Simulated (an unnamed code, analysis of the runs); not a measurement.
# linear Si chain: one bond drawn out, part 3 of 4

Wanted: the passage from contact to tunnelling in a linear Si chain.

unnamed code; DFT revPBE, plane waves, PAW; relaxation of a chain's period (the session's first sound run).

So far, conductance of the junction (G₀): step 4 (the open system, stretch of the bond -0.2 Å) 2.88; step 5 (stretch of the bond 0.3 Å) 2.71.

### 7. The open system, stretch of the bond 0.7 Å

This step: DFT revPBE, plane waves, PAW; transmission of a junction in a chain (unnamed code).

The bond is now opened by 0.7 Å, the other bonds kept.

The cell differs from the one that the last finished run ended in (c 33.861 → 34.261 Å).

Contents of input.yaml:

```yaml
crystal:
  lattice:
    - [7.5, 0.0, 0.0]
    - [0.0, 7.5, 0.0]
    - [0.0, 0.0, 34.2606339561]
  atoms:
    - { symbol: Si, position: [0.5, 0.5, 0.0] }
    - { symbol: Si, position: [0.5, 0.5, 0.065304559] }
    - { symbol: Si, position: [0.5, 0.5, 0.130609118] }
    - { symbol: Si, position: [0.5, 0.5, 0.195913677] }
    - { symbol: Si, position: [0.5, 0.5, 0.261218237] }
    - { symbol: Si, position: [0.5, 0.5, 0.326522796] }
    - { symbol: Si, position: [0.5, 0.5, 0.391827355] }
    - { symbol: Si, position: [0.5, 0.5, 0.477563527] }
    - { symbol: Si, position: [0.5, 0.5, 0.542868086] }
    - { symbol: Si, position: [0.5, 0.5, 0.608172645] }
    - { symbol: Si, position: [0.5, 0.5, 0.673477204] }
    - { symbol: Si, position: [0.5, 0.5, 0.738781763] }
    - { symbol: Si, position: [0.5, 0.5, 0.804086323] }
    - { symbol: Si, position: [0.5, 0.5, 0.869390882] }
    - { symbol: Si, position: [0.5, 0.5, 0.934695441] }
kpoints:
  mp_grid: { grid: [1, 1, 4] }
scf:
  occupations: { method: fermi_dirac, width: 0.05 }
hamiltonian:
  xc: revpbe
output:
  transmission:
    e_range: [-2, 2]
    de: 0.035
    kmesh: [1, 1]
    reduced_basis: true
    leads: [[14, 0]]
  dos: { projected: true, e_range: [-4, 3] }
  write_potential: true
  write_density: true
  volumetric_format: npy
```

On the command line:

```console
> dft run input.yaml --threads 4 --pin off --max-ram 8192MiB --backend cpu --events-out ev --progress --plain --runs-dir out
```

Numbers of over 12 decimals in the logs are rounded to 6 here.

Log:

```text
[...]
Crystal: 15 atoms, lattice volume = 1927.161 Å³
Basis set: ecut = 420 eV, 37683 PW (Γ)
Bands: 45, of which v1, the nominal top of the filled ones, is band 30 counted from 1 (29 counted from 0)
Symmetry: 16 space group operations
[...]
k-points: 3 of 4
[...]
basis      : 497 plane waves across, 43 finite elements along
  points     : 1, standing for a mesh of 1 x 1
[...]
filled         : 17.5 meV over the level at which it is neutral
    channels       : 3.000000e0 a spin
[...]
junction   : crystal 0 to crystal 0, -1.82 to 30.21 Å
    transmission   : 1.756149e0 a spin
[...]
conductance    : 2.4126e14 S/m² at 300 K (2.4122e14 on every other energy)
[...]
resistance     : 1.7249e-3 Ω µm² beyond half of each lead's own
[key lines of the parts left out:]
SCF converged after 10 iterations
Free energy (F): -9541.309378 eV
Fermi energy:    -3.246668 eV
```

Elapsed: 31 s, on 4 threads of Arm Neoverse V1, shared host; peak memory 2.2 GiB.

The conductance is 1.75 G₀, with 3 channels a spin open in the lead. The conductance is 0.65 times that of the last run that gave one. The lead's Hamiltonian steps by 16.5 meV, which the program lets pass, though it counts in the error estimate.

### 8. The open system, stretch of the bond 1.2 Å

The bond is now opened by 1.2 Å, the other bonds kept.

The cell differs from the one that the last finished run ended in (c 34.261 → 34.761 Å).

input.yaml, the sections that differ from step 7:

```yaml
crystal:
  lattice:
    - [7.5, 0.0, 0.0]
    - [0.0, 7.5, 0.0]
    - [0.0, 0.0, 34.7606339561]
  atoms:
    - { symbol: Si, position: [0.5, 0.5, 0.0] }
    - { symbol: Si, position: [0.5, 0.5, 0.064365213] }
    - { symbol: Si, position: [0.5, 0.5, 0.128730425] }
    - { symbol: Si, position: [0.5, 0.5, 0.193095638] }
    - { symbol: Si, position: [0.5, 0.5, 0.257460851] }
    - { symbol: Si, position: [0.5, 0.5, 0.321826063] }
    - { symbol: Si, position: [0.5, 0.5, 0.386191276] }
    - { symbol: Si, position: [0.5, 0.5, 0.485078299] }
    - { symbol: Si, position: [0.5, 0.5, 0.549443511] }
    - { symbol: Si, position: [0.5, 0.5, 0.613808724] }
    - { symbol: Si, position: [0.5, 0.5, 0.678173937] }
    - { symbol: Si, position: [0.5, 0.5, 0.742539149] }
    - { symbol: Si, position: [0.5, 0.5, 0.806904362] }
    - { symbol: Si, position: [0.5, 0.5, 0.871269575] }
    - { symbol: Si, position: [0.5, 0.5, 0.935634787] }
# kpoints, scf, hamiltonian, output: as in step 7
```

Log:

```text
[...]
Crystal: 15 atoms, lattice volume = 1955.286 Å³
Basis set: ecut = 420 eV, 38309 PW (Γ)
Bands: 45, of which v1, the nominal top of the filled ones, is band 30 counted from 1 (29 counted from 0)
Symmetry: 16 space group operations
[...]
k-points: 3 of 4
[...]
basis      : 497 plane waves across, 44 finite elements along
  points     : 1, standing for a mesh of 1 x 1
[...]
filled         : 25.6 meV over the level at which it is neutral
    channels       : 3.000000e0 a spin
[...]
junction   : crystal 0 to crystal 0, -1.82 to 30.71 Å
    transmission   : 6.889911e-1 a spin
[...]
conductance    : 9.4426e13 S/m² at 300 K (9.4394e13 on every other energy)
[...]
resistance     : 8.1704e-3 Ω µm² beyond half of each lead's own
[key lines of the parts left out:]
SCF converged after 11 iterations
Free energy (F): -9541.157397 eV
Fermi energy:    -3.249536 eV
```

It took 32 s on 4 threads; peak memory 2.2 GiB; 2 min of CPU time.

Transmission, one spin against energy, zero at the Fermi level:

```csv
energy (eV),"transmission, one spin"
-2.000,0
-1.790,0
-1.615,0
-1.405,0
-1.195,0.0262
-0.985,0.120
-0.810,0.213
-0.600,0.307
-0.390,0.443
-0.215,0.602
-0.005,0.689
0.205,0.647
0.415,0.605
0.590,0.593
0.800,0.597
1.010,0.611
1.185,0.629
1.395,0.661
1.605,0.702
1.815,0.745
```

The conductance is 0.686 G₀, with 3 channels a spin open in the lead. The conductance is 0.39 times that of the last run that gave one. The lead's Hamiltonian steps by 28.4 meV, which the program calls too much for a lead.

### 9. Transmission, stretch of the bond 1.8 Å

The bond is now opened by 1.8 Å, the other bonds kept.

The cell differs from the one that the last finished run ended in (c 34.761 → 35.361 Å).

Contents of input.yaml:

```yaml
crystal:
  lattice:
    - [7.5, 0.0, 0.0]
    - [0.0, 7.5, 0.0]
    - [0.0, 0.0, 35.3606339561]
  atoms:
    - { symbol: Si, position: [0.5, 0.5, 0.0] }
    - { symbol: Si, position: [0.5, 0.5, 0.063273062] }
    - { symbol: Si, position: [0.5, 0.5, 0.126546125] }
    - { symbol: Si, position: [0.5, 0.5, 0.189819187] }
    - { symbol: Si, position: [0.5, 0.5, 0.253092249] }
    - { symbol: Si, position: [0.5, 0.5, 0.316365312] }
    - { symbol: Si, position: [0.5, 0.5, 0.379638374] }
    - { symbol: Si, position: [0.5, 0.5, 0.493815501] }
    - { symbol: Si, position: [0.5, 0.5, 0.557088564] }
    - { symbol: Si, position: [0.5, 0.5, 0.620361626] }
    - { symbol: Si, position: [0.5, 0.5, 0.683634688] }
    - { symbol: Si, position: [0.5, 0.5, 0.746907751] }
    - { symbol: Si, position: [0.5, 0.5, 0.810180813] }
    - { symbol: Si, position: [0.5, 0.5, 0.873453875] }
    - { symbol: Si, position: [0.5, 0.5, 0.936726938] }
kpoints:
  mp_grid: { grid: [1, 1, 4] }
scf:
  occupations: { method: fermi_dirac, width: 0.05 }
hamiltonian:
  xc: revpbe
output:
  transmission:
    e_range: [-2, 2]
    de: 0.035
    kmesh: [1, 1]
    reduced_basis: true
    leads: [[14, 0]]
  dos: { projected: true, e_range: [-4, 3] }
  write_potential: true
  write_density: true
  volumetric_format: npy
  elf: true
```

Log:

```text
[...]
Crystal: 15 atoms, lattice volume = 1989.036 Å³
Basis set: ecut = 420 eV, 38935 PW (Γ)
Bands: 45, of which v1, the nominal top of the filled ones, is band 30 counted from 1 (29 counted from 0)
Symmetry: 16 space group operations
[...]
k-points: 3 of 4
[...]
basis      : 497 plane waves across, 44 finite elements along
  points     : 1, standing for a mesh of 1 x 1
[...]
filled         : 29.0 meV over the level at which it is neutral
    channels       : 3.000000e0 a spin
[...]
junction   : crystal 0 to crystal 0, -1.82 to 31.31 Å
    transmission   : 1.702559e-1 a spin
[...]
conductance    : 2.3342e13 S/m² at 300 K (2.3336e13 on every other energy)
[...]
resistance     : 4.0420e-2 Ω µm² beyond half of each lead's own
[key lines of the parts left out:]
SCF converged after 12 iterations
Free energy (F): -9541.102698 eV
Fermi energy:    -3.264914 eV
```

Wall time 33 s (4 threads); peak memory 2.2 GiB.

The conductance is 0.169 G₀, with 3 channels a spin open in the lead. The conductance is 0.25 times that of the last run that gave one. The lead's Hamiltonian steps by 32.5 meV, which the program calls too much for a lead.

### 10. Conductance and thermopower from T(E)

This step: Landauer integrals over the computed T(E), interpolated linearly between its energies (analysis of the runs above).

Numbers from this step:

* conductance at 300 K, interpolated from T(E): 0.1694 G₀
* thermopower at 300 K: -1.137 μV/K
* Lorenz number over L0: 0.9833

T(E) held rigid; rough near sharp steps of T(E). The conductance at 300 K by shift of the leads' level:

```csv
shift of the leads' level (eV),conductance at 300 K (G₀)
-1.30,9.7e-4
-1.20,0.00567
-1.15,0.00968
-1.05,0.0195
-1.00,0.0249
-0.90,0.0365
-0.80,0.0482
-0.75,0.0538
-0.65,0.0645
-0.60,0.0701
-0.50,0.0834
-0.40,0.101
-0.35,0.111
-0.25,0.134
-0.20,0.145
-0.10,0.162
0.00,0.169
0.05,0.170
0.15,0.167
0.20,0.165
0.30,0.162
0.35,0.161
0.45,0.160
0.55,0.162
0.60,0.163
0.70,0.166
0.75,0.168
0.85,0.172
0.95,0.177
1.00,0.180
1.10,0.186
1.15,0.190
1.25,0.197
1.35,0.206
1.40,0.210
1.50,0.220
1.55,0.225
1.65,0.236
```

T(E) held rigid; rough near sharp steps of T(E). The thermopower at 300 K by shift of the leads' level:

```csv
shift of the leads' level (eV),thermopower at 300 K (μV/K)
-1.30,-202
-1.20,-88.4
-1.15,-66.2
-1.05,-39.3
-1.00,-32.7
-0.90,-23.9
-0.80,-17.2
-0.75,-14.8
-0.65,-12.5
-0.60,-12.4
-0.50,-13.3
-0.40,-14.4
-0.35,-14.4
-0.25,-12.4
-0.20,-10.4
-0.10,-5.49
0.00,-1.14
0.05,0.309
0.15,1.62
0.20,1.66
0.30,1.08
0.35,0.651
0.45,-0.213
0.55,-0.915
0.60,-1.19
0.70,-1.61
0.75,-1.76
0.85,-2.02
0.95,-2.25
1.00,-2.36
1.10,-2.59
1.15,-2.71
1.25,-2.94
1.35,-3.15
1.40,-3.24
1.50,-3.37
1.55,-3.40
1.65,-3.42
```

The two levels move by half the bias each and T(E) is held rigid. Table of current from the zero-bias T(E) by bias:

```csv
bias (V),current from the zero-bias T(E) (μA)
0.000,0
0.100,1.31
0.200,2.60
0.300,3.87
0.400,5.09
0.500,6.27
0.600,7.40
0.700,8.48
0.800,9.51
0.900,10.5
1.000,11.5
1.100,12.4
1.200,13.3
1.300,14.2
1.400,15.1
1.500,15.9
1.600,16.8
1.700,17.6
1.800,18.5
1.900,19.3
2.000,20.1
```

The thermopower is -1.14 μV/K. The Lorenz ratio is 0.98, where the Wiedemann-Franz law gives 1. Moving the level by up to 0.1 eV either way gives -5.5 to 1.2 μV/K.

### 11. Transmission between the leads, stretch of the bond 2.5 Å

This step: DFT revPBE, plane waves, PAW; transmission of a junction in a chain (unnamed code).

The bond is now opened by 2.5 Å, the other bonds kept.

The cell differs from the one that the last finished run ended in (c 35.361 → 36.061 Å).

Contents of input.yaml:

```yaml
crystal:
  lattice:
    - [7.5, 0.0, 0.0]
    - [0.0, 7.5, 0.0]
    - [0.0, 0.0, 36.0606339561]
  atoms:
    - { symbol: Si, position: [0.5, 0.5, 0.0] }
    - { symbol: Si, position: [0.5, 0.5, 0.062044822] }
    - { symbol: Si, position: [0.5, 0.5, 0.124089643] }
    - { symbol: Si, position: [0.5, 0.5, 0.186134465] }
    - { symbol: Si, position: [0.5, 0.5, 0.248179286] }
    - { symbol: Si, position: [0.5, 0.5, 0.310224108] }
    - { symbol: Si, position: [0.5, 0.5, 0.372268929] }
    - { symbol: Si, position: [0.5, 0.5, 0.503641428] }
    - { symbol: Si, position: [0.5, 0.5, 0.565686249] }
    - { symbol: Si, position: [0.5, 0.5, 0.627731071] }
    - { symbol: Si, position: [0.5, 0.5, 0.689775892] }
    - { symbol: Si, position: [0.5, 0.5, 0.751820714] }
    - { symbol: Si, position: [0.5, 0.5, 0.813865535] }
    - { symbol: Si, position: [0.5, 0.5, 0.875910357] }
    - { symbol: Si, position: [0.5, 0.5, 0.937955178] }
kpoints:
  mp_grid: { grid: [1, 1, 4] }
scf:
  occupations: { method: fermi_dirac, width: 0.05 }
hamiltonian:
  xc: revpbe
output:
  transmission:
    e_range: [-2, 2]
    de: 0.035
    kmesh: [1, 1]
    reduced_basis: true
    leads: [[14, 0]]
  dos: { projected: true, e_range: [-4, 3] }
  write_potential: true
  write_density: true
  volumetric_format: npy
```

Log:

```text
[...]
Crystal: 15 atoms, lattice volume = 2028.411 Å³
Basis set: ecut = 420 eV, 39721 PW (Γ)
Bands: 45, of which v1, the nominal top of the filled ones, is band 30 counted from 1 (29 counted from 0)
Symmetry: 16 space group operations
[...]
k-points: 3 of 4
[...]
basis      : 497 plane waves across, 45 finite elements along
  points     : 1, standing for a mesh of 1 x 1
[...]
filled         : 29.8 meV over the level at which it is neutral
    channels       : 3.000000e0 a spin
[...]
junction   : crystal 0 to crystal 0, -1.82 to 32.01 Å
    transmission   : 3.098439e-2 a spin
[...]
conductance    : 4.2566e12 S/m² at 300 K (4.2563e12 on every other energy)
[...]
resistance     : 2.3251e-1 Ω µm² beyond half of each lead's own
[key lines of the parts left out:]
SCF converged after 13 iterations
Free energy (F): -9541.091107 eV
Fermi energy:    -3.288279 eV
```

Run time: 35 s. Hardware: 4 threads; peak memory 2.3 GiB; 2.1 min of CPU time.

Transmission, one spin against energy, zero at the Fermi level:

```csv
energy (eV),"transmission, one spin"
-2.00,0
-1.90,0
-1.79,0
-1.69,0
-1.58,0
-1.48,0
-1.37,0
-1.23,4.1e-4
-1.12,0.00196
-1.02,0.00385
-0.92,0.00596
-0.81,0.00816
-0.70,0.0102
-0.60,0.0124
-0.49,0.0149
-0.39,0.0181
-0.28,0.0223
-0.18,0.0266
-0.07,0.0298
-0.01,0.0310
0.07,0.0315
0.17,0.0317
0.28,0.0319
0.38,0.0325
0.48,0.0335
0.59,0.0348
0.69,0.0364
0.80,0.0383
0.91,0.0404
1.01,0.0428
1.11,0.0455
1.22,0.0485
1.36,0.0530
1.47,0.0569
1.57,0.0612
1.68,0.0659
1.78,0.0709
1.89,0.0762
1.99,0.0820
```

The conductance is 0.0309 G₀, with 3 channels a spin open in the lead. The conductance is 0.18 times that of the last run that gave one. The lead's Hamiltonian steps by 32.8 meV, which the program calls too much for a lead.

### 12. The open system, stretch of the bond 3.3 Å

The bond is now opened by 3.3 Å, the other bonds kept.

The cell differs from the one that the last finished run ended in (c 36.061 → 36.861 Å).

input.yaml, the sections that differ from step 11:

```yaml
crystal:
  lattice:
    - [7.5, 0.0, 0.0]
    - [0.0, 7.5, 0.0]
    - [0.0, 0.0, 36.8606339561]
  atoms:
    - { symbol: Si, position: [0.5, 0.5, 0.0] }
    - { symbol: Si, position: [0.5, 0.5, 0.06069824] }
    - { symbol: Si, position: [0.5, 0.5, 0.121396479] }
    - { symbol: Si, position: [0.5, 0.5, 0.182094719] }
    - { symbol: Si, position: [0.5, 0.5, 0.242792959] }
    - { symbol: Si, position: [0.5, 0.5, 0.303491199] }
    - { symbol: Si, position: [0.5, 0.5, 0.364189438] }
    - { symbol: Si, position: [0.5, 0.5, 0.514414082] }
    - { symbol: Si, position: [0.5, 0.5, 0.575112322] }
    - { symbol: Si, position: [0.5, 0.5, 0.635810562] }
    - { symbol: Si, position: [0.5, 0.5, 0.696508801] }
    - { symbol: Si, position: [0.5, 0.5, 0.757207041] }
    - { symbol: Si, position: [0.5, 0.5, 0.817905281] }
    - { symbol: Si, position: [0.5, 0.5, 0.878603521] }
    - { symbol: Si, position: [0.5, 0.5, 0.93930176] }
# kpoints, scf, hamiltonian, output: as in step 11
```

Log:

```text
[...]
Crystal: 15 atoms, lattice volume = 2073.411 Å³
Basis set: ecut = 420 eV, 40595 PW (Γ)
Bands: 45, of which v1, the nominal top of the filled ones, is band 30 counted from 1 (29 counted from 0)
Symmetry: 16 space group operations
[...]
k-points: 3 of 4
[...]
basis      : 497 plane waves across, 46 finite elements along
  points     : 1, standing for a mesh of 1 x 1
[...]
filled         : 29.9 meV over the level at which it is neutral
    channels       : 3.000000e0 a spin
[...]
junction   : crystal 0 to crystal 0, -1.82 to 32.81 Å
    transmission   : 4.637050e-3 a spin
[...]
conductance    : 6.3873e11 S/m² at 300 K (6.3884e11 on every other energy)
[...]
resistance     : 1.5632e0 Ω µm² beyond half of each lead's own
[key lines of the parts left out:]
SCF converged after 13 iterations
Free energy (F): -9541.089155 eV
Fermi energy:    -3.316559 eV
```

Run time: 34 s. Hardware: 4 threads; peak memory 2.3 GiB.

Transmission, one spin against energy, zero at the Fermi level:

```csv
energy (eV),"transmission, one spin"
-2.00,0
-1.90,0
-1.79,0
-1.69,0
-1.58,0
-1.48,0
-1.37,0
-1.23,4.0e-5
-1.12,2.6e-4
-1.02,5.3e-4
-0.92,8.2e-4
-0.81,0.00114
-0.70,0.00145
-0.60,0.00178
-0.49,0.00216
-0.39,0.00264
-0.28,0.00323
-0.18,0.00386
-0.07,0.00439
-0.01,0.00464
0.07,0.00482
0.17,0.00503
0.28,0.00525
0.38,0.00554
0.48,0.00589
0.59,0.00631
0.69,0.00680
0.80,0.00737
0.91,0.00801
1.01,0.00873
1.11,0.00955
1.22,0.0105
1.36,0.0119
1.47,0.0132
1.57,0.0146
1.68,0.0163
1.78,0.0181
1.89,0.0201
1.99,0.0224
```

The conductance is 0.00464 G₀, with 3 channels a spin open in the lead. The conductance is 0.15 times that of the last run that gave one. The lead's Hamiltonian steps by 32.6 meV, which the program calls too much for a lead.

### 13. The open system, stretch of the bond 4.2 Å

The bond is now opened by 4.2 Å, the other bonds kept.

The cell differs from the one that the last finished run ended in (c 36.861 → 37.761 Å).

input.yaml, the sections that differ from step 12:

```yaml
crystal:
  lattice:
    - [7.5, 0.0, 0.0]
    - [0.0, 7.5, 0.0]
    - [0.0, 0.0, 37.7606339561]
  atoms:
    - { symbol: Si, position: [0.5, 0.5, 0.0] }
    - { symbol: Si, position: [0.5, 0.5, 0.059251537] }
    - { symbol: Si, position: [0.5, 0.5, 0.118503074] }
    - { symbol: Si, position: [0.5, 0.5, 0.177754611] }
    - { symbol: Si, position: [0.5, 0.5, 0.237006148] }
    - { symbol: Si, position: [0.5, 0.5, 0.296257685] }
    - { symbol: Si, position: [0.5, 0.5, 0.355509222] }
    - { symbol: Si, position: [0.5, 0.5, 0.525987705] }
    - { symbol: Si, position: [0.5, 0.5, 0.585239242] }
    - { symbol: Si, position: [0.5, 0.5, 0.644490778] }
    - { symbol: Si, position: [0.5, 0.5, 0.703742315] }
    - { symbol: Si, position: [0.5, 0.5, 0.762993852] }
    - { symbol: Si, position: [0.5, 0.5, 0.822245389] }
    - { symbol: Si, position: [0.5, 0.5, 0.881496926] }
    - { symbol: Si, position: [0.5, 0.5, 0.940748463] }
# kpoints, scf, hamiltonian, output: as in step 12
```

Log:

```text
[...]
Crystal: 15 atoms, lattice volume = 2124.036 Å³
Basis set: ecut = 420 eV, 41599 PW (Γ)
Bands: 45, of which v1, the nominal top of the filled ones, is band 30 counted from 1 (29 counted from 0)
Symmetry: 16 space group operations
[...]
k-points: 3 of 4
[...]
basis      : 497 plane waves across, 47 finite elements along
  points     : 1, standing for a mesh of 1 x 1
[...]
filled         : 29.9 meV over the level at which it is neutral
    channels       : 3.000000e0 a spin
[...]
junction   : crystal 0 to crystal 0, -1.82 to 33.71 Å
    transmission   : 5.815751e-4 a spin
[...]
conductance    : 8.0357e10 S/m² at 300 K (8.0395e10 on every other energy)
[...]
resistance     : 1.2442e1 Ω µm² beyond half of each lead's own
[key lines of the parts left out:]
SCF converged after 13 iterations
Free energy (F): -9541.087614 eV
Fermi energy:    -3.347643 eV
```

The job ended after 34 s (4 threads; peak memory 2.4 GiB).

The conductance is 5.8e-4 G₀, with 3 channels a spin open in the lead. The conductance is 0.13 times that of the last run that gave one. The lead's Hamiltonian steps by 32.6 meV, which the program calls too much for a lead. The largest term of the program's error estimate is 6 %.

### 14. Comparing the runs

Times are for 4 threads of Arm Neoverse V1, shared host. Results by setting:

```csv
no.,stretch of the bond (Å),conductance at 300 K (G₀),time,memory (GiB)
1,-0.2,2.880,32 s,2.1
2,0.3,2.712,31 s,2.2
3,0.7,1.752,31 s,2.2
4,1.2,0.6855,32 s,2.2
5,1.8,0.1695,33 s,2.2
6,2.5,0.03090,35 s,2.3
7,3.3,0.004637,34 s,2.3
8,4.2,5.83e-4,34 s,2.4
```

The runs together. The transmission by energy, zero at the Fermi level:

```csv
energy (eV),-0.2,0.3,1.2,1.8,3.3,4.2
-2.0000,0,0,0,0,0,0
-1.7550,0,0,0,0,0,0
-1.5100,0,0,0,0,0,0
-1.2650,0.0794,0.00734,0.0113,0.00213,2.9e-5,2.1e-6
-0.9850,2.48,1.68,0.120,0.0264,6.2e-4,6.9e-5
-0.7400,2.70,2.26,0.246,0.0549,0.00135,1.6e-4
-0.4950,2.81,2.50,0.365,0.0836,0.00216,2.6e-4
-0.2500,2.86,2.67,0.572,0.134,0.00344,4.1e-4
-0.0050,2.88,2.71,0.689,0.170,0.00464,5.8e-4
0.2400,2.87,2.69,0.638,0.163,0.00517,7.1e-4
0.4850,2.86,2.65,0.598,0.160,0.00589,8.8e-4
0.7650,2.84,2.63,0.595,0.168,0.00717,0.00117
1.0100,2.84,2.63,0.611,0.181,0.00873,0.00154
1.2550,2.84,2.63,0.639,0.198,0.0108,0.00207
1.5000,2.85,2.65,0.681,0.220,0.0137,0.00283
1.7450,2.85,2.66,0.731,0.246,0.0174,0.00394
```

### 15. Fit

This step: exponential fit of the tunnelling conductance (analysis of the runs above).

A straight line through the logarithm tests for exponential decay.

The conductance of the junction by stretch of one bond:

```csv
stretch of one bond (Å),conductance of the junction (G₀)
1.800,0.169
2.500,0.0309
3.300,0.00464
4.200,5.8e-4
```

Least-squares line through the logarithm of the conductance of the junction (ln values against stretch of one bond). The fit:

```csv
slope,intercept,r.m.s. residual,points
-2.362,2.451,0.02544,4
```

By hand, from the two widest gaps: β = ln(0.00464 / 5.8e-4) / 0.9 Å = 2.30 per Å. With G ∝ exp(−2κd), κ = 1.152 Å⁻¹, and a flat barrier of ħ²κ²/2m = 3.81 eV·Å² × κ² = 5.05 eV would give it.

(Continued in part 4 of 4.)

[Logs are printed without paths, hosts, clocks, repeated set-up lines and the standing remarks that a program may print on its own settings, such as how far it seeks lower states.]

[Hosts, paths, dates, database ids (printed as entryN), source tags and the programs' standing remarks are cut or masked in the printed files.]
